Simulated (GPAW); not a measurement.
# Magnetic state of free-standing square Fe monolayer, spacing 3.024 A from several starts, part 2 of 2

Wanted: the moments of free-standing square Fe monolayer, spacing 3.024 A and the energy of each order that was tried.

GPAW 26.7.0; LDA; plane waves with GPAW's PAW setups, scalar-relativistic.

So far, largest spin moment in the augmentation sphere (μB): step 2 (order 1, typed as ferro +) 3.11.

## Step 3: Run 2 (antiferro q=(1/2,1/2,0) +-)

Reversing part of the moments tests the sign of the couplings between them.

The cell is doubled to 2 atoms to hold this order. Its mesh is chosen so that both cells sample the same points.

order2.py

```python
import json
import numpy as np
from ase import Atoms
from ase.parallel import paropen, parprint
from gpaw import GPAW

atoms = Atoms(['Fe', 'Fe'],
    cell=[[6.048, 0.0, 0.0],
         [3.024, 3.024, 0.0],
         [0.0, 0.0, 14.0]],
    scaled_positions=[[0.0, 0.0, 0.5],
         [0.5, 0.0, 0.5]],
    pbc=True,
    magmoms=[2.8, -2.8])
atoms.calc = GPAW(mode={'name': 'pw', 'ecut': 550},
    xc='LDA',
    kpts={'size': (5, 10, 1), 'gamma': True},
    occupations={'name': 'fermi-dirac', 'width': 0.05},
    convergence={'density': 0.0001, 'energy': 1e-05},
    maxiter=200,
    symmetry={'tolerance': 1e-4},
    txt='order2.txt')
e = atoms.get_potential_energy(force_consistent=True)
res = {'free_energy': e, 'energy_sigma0': atoms.get_potential_energy(), 'fermi_energy': atoms.calc.get_fermi_level()}
res['moments'] = atoms.get_magnetic_moments().tolist()
res['total'] = atoms.get_magnetic_moment()
parprint('site moments (muB):', np.round(res['moments'], 3))
parprint(f"total moment: {res['total']:.3f} muB")
parprint(f'free energy: {e:.6f} eV')
atoms.calc.write('order2.gpw')
with paropen('results.json', 'w') as f:
    json.dump(res, f)
```

The run is started by

```console
OMP_NUM_THREADS=1 python3 order2.py > order2.log
```

The program printed:

```text
UserWarning: Initial realspace grid (35,24,80) inconsistent with symmetries.
UserWarning: Using symmetrized grid: (35,35,80).

site moments (muB): [ 3.09 -3.09]
total moment: -0.000 muB
free energy: -11.727621 eV

--- order2.txt ---
Input parameters:
  mode=PW(ecut=550),
  convergence={'density': 0.0001, 'energy': 1e-05},
  kpts=MonkhorstPack(size=(5, 10, 1), gamma=True),
  maxiter=200,
  occupations=Occupations(name='fermi-dirac', width=0.05),
  symmetry=Symmetry(tolerance=0.0001),
  xc=XC(name='LDA')

Diagonalizing LCAO Hamiltonian
Converting LCAO to pw mode

       Fe     Fe

Atoms  # Å, Bohr magnetons
|   | symbol |        x |        y |        z |    initial magnetic moments |
|---|--------|----------|----------|----------|-----------------------------|
| 0 |     Fe | 0.000000 | 0.000000 | 7.000000 | ( 0.0000,  0.0000,  2.8000) |
| 1 |     Fe | 3.024000 | 0.000000 | 7.000000 | ( 0.0000,  0.0000, -2.8000) |

Unit cell  # Å
| periodic |        x |        y |         z |   lengths |    angles |
|----------|----------|----------|-----------|-----------|-----------|
|      yes | 6.048000 | 0.000000 |  0.000000 |  6.048000 | 90.000000 |
|      yes | 3.024000 | 3.024000 |  0.000000 |  4.276582 | 90.000000 |
|      yes | 0.000000 | 0.000000 | 14.000000 | 14.000000 | 45.000000 |

Number of symmetries: 8

BZ-sampling:
  Number of BZ points: 50
  Number of IBZ points: 18

  Monkhorst-Pack size: [5, 10, 1]
  Monkhorst-Pack shift: [0.0, 0.05, 0.0]

Plane wave coefficients: 7552
Cutoff: 550.0 eV

Spin-components: 2 (collinear spins)
Bands:           14
Projectors:      12
Spin-degeneracy: 1
Datatype:        complex128

Parallelization:
  kpt:    1
  domain: 1
  band:   1

Density:
  Valence electrons: 16.0
  Components: 2
  Grid points: [35 35 80]
  Charge: 0.0  # |e|

Potential:
  Grid points: [35 35 80]

[... setups left out ...]
Reference energy: -69115.878741  # eV

eigensolver:
  PPCG
  Converge bands: occupied
  niter=2

density mixing:
  MSR1-Mixer
  Pratt-step length: 0.05
  Maximum mixing coefficient: 0.75
  Old densities: 10
  SVD Regularization: 0.005
  Good broyden scale: 1.0
  Trust region scale: 1.0
  Backstep threshold: 4.0
  History deletion threshold: 6.0
  Fourier metric: weight=20.0, sigma=0.015

occupation numbers:
  Fermi-Dirac:
    width: 0.0500  # eV

poisson solver:
  ecut: 4400.0  # eV

xc functional:
  name: None

convergence criteria:
- Maximum integral of absolute [dens]ity change: 0.0001 electrons / valence electron
- Maximum [total energy] change in last 3 cyles: 1e-05 eV / valence electron
- Maximum integral of absolute [eigenst]ate change: 4e-08 eV^2 / valence electron
maximum number of iterations: 200

SCF iterations
|iter     |      energy | eigst |  dens |  magmom |
|---------|-------------|-------|-------|---------|
|iter:   1|       0s |  -12.448762 | -0.23 |       |  -0.0000|
|iter:   2|       3s |  -11.951418 | -1.23 | -0.65 |  -0.0000|
|iter:   3|       7s |  -11.501085 | -0.62 | -0.74 |  +0.0004|
|iter:   4|      10s |  -11.613163 | -1.58 | -1.06 |  -0.0133|
|iter:   5|      13s |  -12.238907 | -1.36 | -0.76 |  +0.0511|
|iter:   6|      17s |  -18.354205 | -0.02 | -0.41 |  -0.2523|
|iter:   7|      20s |  -14.464221 | +0.22 | -0.20 |  +0.0185|
|iter:   8|      24s |  -11.576671 | -0.64 | -0.29 |  -0.0251|
|iter:   9|      27s |  -11.732975 | -1.50 | -0.97 |  -0.0945|
|iter:  10|      30s |  -11.633268 | -2.14 | -0.62 |  -0.1396|
|iter:  11|      34s |  -11.635998 | -2.89 | -1.17 |  -0.1404|
|iter:  12|      37s |  -11.641416 | -2.71 | -1.30 |  -0.1324|
|iter:  13|      41s |  -11.648289 | -3.07 | -1.29 |  -0.1185|
|iter:  14|      45s |  -11.656640 | -3.25 | -1.36 |  -0.1033|
|iter:  15|      48s |  -11.664339 | -2.83 | -1.66 |  -0.0715|
|iter:  16|      52s |  -11.668703 | -3.17 | -1.61 |  -0.0862|
|iter:  17|      55s |  -11.668291 | -3.91 | -1.39 |  -0.0598|
|iter:  18|      59s |  -11.666718 | -3.55 | -1.55 |  -0.0164|
|iter:  19|      62s |  -11.666850 | -4.73 | -2.27 |  -0.0117|
|iter:  20|      65s |  -11.666584 | -4.42 | -2.33 |  -0.0011|
|iter:  21|      69s |  -11.666610 | -4.80 | -2.78 |  -0.0012|
|iter:  22|      72s |  -11.666634c| -5.37 | -2.96 |  -0.0005|
|iter:  23|      76s |  -11.666612c| -5.98 | -3.39 |  +0.0001|
|iter:  24|      79s |  -11.666615c| -6.39 | -3.59 |  +0.0000|
|iter:  25|      82s |  -11.666616c| -6.67 | -4.02c|  -0.0000|
|iter:  26|      85s |  -11.666619c| -7.10 | -4.74c|  -0.0001|
|iter:  27|      88s |  -11.666618c| -7.24 | -4.20c|  -0.0000|
|iter:  28|      90s |  -11.666618c| -7.56c| -5.38c|  -0.0000|

Converged in 28 steps
Energy contributions relative to reference atoms: (reference = -69115.878741)

Energy contributions:
  Kinetic:          17.325975
  Coulomb:         -14.295266
  Zero:             -0.105498
  External:          0.000000
  Xc:              -14.530827
  Entropy:          -0.122005
  Spinorbit:         0.000000
  ----------------------------
  Free energy:     -11.727621
  Extrapolated:    -11.666618

dipole moment: (-29.333860, -14.666913, -0.000140)  # |e|*Ang

Total magnetic moment: (0.000000, 0.000000, -0.000009)

Local magnetic moments
|        x |        y |         z |
|----------|----------|-----------|
| 0.000000 | 0.000000 |  3.090201 |  # Fe   0
| 0.000000 | 0.000000 | -3.090215 |  # Fe   1

Fermi level: -2.804
Eigenvalues  # (at kpt = [0.000, 0.000, 0.000])
| band index |      eig [eV] | occ [0-1] |      eig [eV] | occ [0-1] |
|------------|---------------|-----------|---------------|-----------|
|          0 |        -6.818 |     1.000 |        -6.818 |     1.000 |
|          1 |        -5.796 |     1.000 |        -5.796 |     1.000 |
|          2 |        -5.726 |     1.000 |        -5.726 |     1.000 |
|          3 |        -5.441 |     1.000 |        -5.441 |     1.000 |
|          4 |        -5.441 |     1.000 |        -5.441 |     1.000 |
|          5 |        -5.420 |     1.000 |        -5.420 |     1.000 |
|          6 |        -2.681 |     0.079 |        -2.681 |     0.079 |
|          7 |        -2.681 |     0.079 |        -2.681 |     0.079 |
|          8 |        -2.592 |     0.014 |        -2.592 |     0.014 |
|          9 |        -2.570 |     0.009 |        -2.570 |     0.009 |
|         10 |        -2.438 |     0.001 |        -2.438 |     0.001 |
|         11 |        -1.963 |     0.000 |        -1.963 |     0.000 |
|         12 |         1.103 |     0.000 |         1.103 |     0.000 |
|         13 |         1.103 |     0.000 |         1.103 |     0.000 |

No gap
No difference between direct/indirect transitions
```

Run time: 97 s. Hardware: 1 MPI rank of AMD EPYC 9R45, shared host; peak memory 0.41 GiB.

This step gave:

```
magnetization  : 0 μB
final state    : antiferromagnetic
largest moment : 3.090 μB
```

It lies 243 meV a seeded atom over the first start, and its largest moment is 3.09 μB against 3.11 μB.

## Step 4: Order 3, typed as antiferro q=(0,1/2,0) +-

Another pattern of signs weighs the neighbour shells otherwise.

The cell is doubled to 2 atoms to hold this order. Its mesh is chosen so that both cells sample the same points.

order3.py is the script of step 3 with these lines changed:

```diff
@@ -7,7 +7,7 @@
 atoms = Atoms(['Fe', 'Fe'],
-    cell=[[6.048, 0.0, 0.0],
-         [3.024, 3.024, 0.0],
+    cell=[[3.024, 0.0, 0.0],
+         [0.0, 6.048, 0.0],
          [0.0, 0.0, 14.0]],
     scaled_positions=[[0.0, 0.0, 0.5],
-         [0.5, 0.0, 0.5]],
+         [0.0, 0.5, 0.5]],
     pbc=True,
@@ -16,3 +16,3 @@
     xc='LDA',
-    kpts={'size': (5, 10, 1), 'gamma': True},
+    kpts={'size': (10, 5, 1), 'gamma': True},
     occupations={'name': 'fermi-dirac', 'width': 0.05},
@@ -21,3 +21,3 @@
     symmetry={'tolerance': 1e-4},
-    txt='order2.txt')
+    txt='order3.txt')
 e = atoms.get_potential_energy(force_consistent=True)
@@ -29,3 +29,3 @@
 parprint(f'free energy: {e:.6f} eV')
-atoms.calc.write('order2.gpw')
+atoms.calc.write('order3.gpw')
 with paropen('results.json', 'w') as f:
```

The run is started by

```console
OMP_NUM_THREADS=1 python3 order3.py > order3.log
```

The program printed:

```text
site moments (muB): [ 3.103 -3.103]
total moment: -0.000 muB
free energy: -11.905053 eV

--- order3.txt ---
Input parameters:
  mode=PW(ecut=550),
  convergence={'density': 0.0001, 'energy': 1e-05},
  kpts=MonkhorstPack(size=(10, 5, 1), gamma=True),
  maxiter=200,
  occupations=Occupations(name='fermi-dirac', width=0.05),
  symmetry=Symmetry(tolerance=0.0001),
  xc=XC(name='LDA')

Diagonalizing LCAO Hamiltonian
[...]
|          3 |        -5.637 |     1.000 |        -5.637 |     1.000 |
|          4 |        -5.078 |     1.000 |        -5.078 |     1.000 |
[...]
|         10 |        -2.098 |     0.000 |        -2.098 |     0.000 |
|         11 |        -1.968 |     0.000 |        -1.968 |     0.000 |
|         12 |        -1.955 |     0.000 |        -1.955 |     0.000 |
|         13 |        -1.015 |     0.000 |        -1.015 |     0.000 |

No gap
No difference between direct/indirect transitions


[key lines of the parts left out:]
Free energy:     -11.905053
Converged in 23 steps
dipole moment: (-14.659380, -14.659410, -0.000140)  # |e|*Ang
Fermi level: -2.781
```

The job ended after 51 s (1 MPI rank; peak memory 0.33 GiB).

Spin moment in the augmentation sphere by atom:

```csv
atom,spin moment in the augmentation sphere (μB)
Fe1,3.10
Fe2,-3.10
```

This step gave:

| Item | Value |
| --- | --- |
| magnetization | 0 μB |
| final state | antiferromagnetic |

It lies 154 meV a seeded atom over the first start, and its largest moment is 3.10 μB against 3.11 μB.

## Step 5: Start 4: no spin polarisation

A run without seeds gives the energy of the state without moments.

nospin.py

```python
import json
import numpy as np
from ase import Atoms
from ase.parallel import paropen, parprint
from gpaw import GPAW

atoms = Atoms(['Fe'],
    cell=[[3.024, 0.0, 0.0],
         [0.0, 3.024, 0.0],
         [0.0, 0.0, 14.0]],
    scaled_positions=[[0.0, 0.0, 0.5]],
    pbc=True)
atoms.calc = GPAW(mode={'name': 'pw', 'ecut': 550},
    xc='LDA',
    kpts={'size': (10, 10, 1), 'gamma': True},
    occupations={'name': 'fermi-dirac', 'width': 0.05},
    convergence={'density': 0.0001, 'energy': 1e-05},
    maxiter=200,
    symmetry={'tolerance': 1e-4},
    txt='nospin.txt')
e = atoms.get_potential_energy(force_consistent=True)
res = {'free_energy': e, 'energy_sigma0': atoms.get_potential_energy(), 'fermi_energy': atoms.calc.get_fermi_level()}
parprint(f'free energy: {e:.6f} eV')
atoms.calc.write('nospin.gpw')
with paropen('results.json', 'w') as f:
    json.dump(res, f)
```

The run is started by

```console
OMP_NUM_THREADS=1 python3 nospin.py > nospin.log
```

The program printed:

```text
free energy: -4.516954 eV

--- nospin.txt ---
Input parameters:
  mode=PW(ecut=550),
  convergence={'density': 0.0001, 'energy': 1e-05},
  kpts=MonkhorstPack(size=(10, 10, 1), gamma=True),
  maxiter=200,
  occupations=Occupations(name='fermi-dirac', width=0.05),
  symmetry=Symmetry(tolerance=0.0001),
  xc=XC(name='LDA')

Diagonalizing LCAO Hamiltonian
Converting LCAO to pw mode
   .------.
  /|      |
 * |      |
[...]
|------------|---------------|-----------|
|          0 |        -6.730 |     2.000 |
|          1 |        -4.677 |     2.000 |
|          2 |        -4.002 |     1.998 |
|          3 |        -3.484 |     0.073 |
|          4 |        -3.484 |     0.073 |
|          5 |        -3.351 |     0.005 |
|          6 |        -1.923 |     0.000 |
|          7 |         1.048 |     0.000 |
|          8 |         2.241 |     0.000 |

No gap
No difference between direct/indirect transitions


[key lines of the parts left out:]
Free energy:      -4.516954
Converged in 17 steps
dipole moment: (-7.291124, -7.291124, -0.000070)  # |e|*Ang
Fermi level: -3.647
```

Elapsed: 9.5 s, on 1 MPI rank; peak memory 0.18 GiB.

Numbers from this step:

```yaml
final_state: non-magnetic (no spin polarisation)
```

It lies 1590 meV a seeded atom over the first start.

## Step 6: Energies of the orders

These are free energies at a smearing of 0.05 eV, so its entropy term is in the differences. They are divided by the number of seeded atoms, so that cells of unlike size compare. Wavevectors q in the names are fractions of the reciprocal vectors of the first run's cell.

Orders:

```csv
start,final state,typed order kept,energy over the lowest (meV a seeded atom),largest site moment (μB),net moment (μB a primitive cell),mesh matched,CPU time (s)
ferro +,ferromagnetic,yes,0,3.112,3.379,yes,17.86
"antiferro q=(1/2,1/2,0) +-",antiferromagnetic,yes,242.9,3.09,0,yes,96.94
"antiferro q=(0,1/2,0) +-",antiferromagnetic,yes,154.2,3.103,0,yes,50.94
no spin polarisation,non-magnetic,-,1590,0,0,yes,9.36
```

## Step 7: Summary of results

```yaml
lowest_state_found: ferromagnetic (typed ferro +)
largest_site_moment: 3.11 μB
next_state: antiferromagnetic, 154 meV a seeded atom higher
energy_gained_by_spin_polarisation: 1590 meV a seeded atom
```

**Reading.** The lowest state found is ferromagnetic, reached from the start ferro +, with moments up to 3.11 μB. The next state costs 154 meV a seeded atom. This is the lowest of 4 finished starts, no proof of the ground state.

[Logs and program files are shortened in this print: banners, set-up blocks, solver, clock and traceback lines can be left out without a mark of their own.]

[Logs are printed without paths, hosts, clocks, repeated set-up lines and the standing remarks that a program may print on its own settings, such as how far it seeks lower states.]

[Hosts, paths, dates, database ids (printed as entryN), source tags and the programs' standing remarks are cut or masked in the printed files.]

[Where a cell is said to come from a database of computed structures, the database is the Materials Project.]
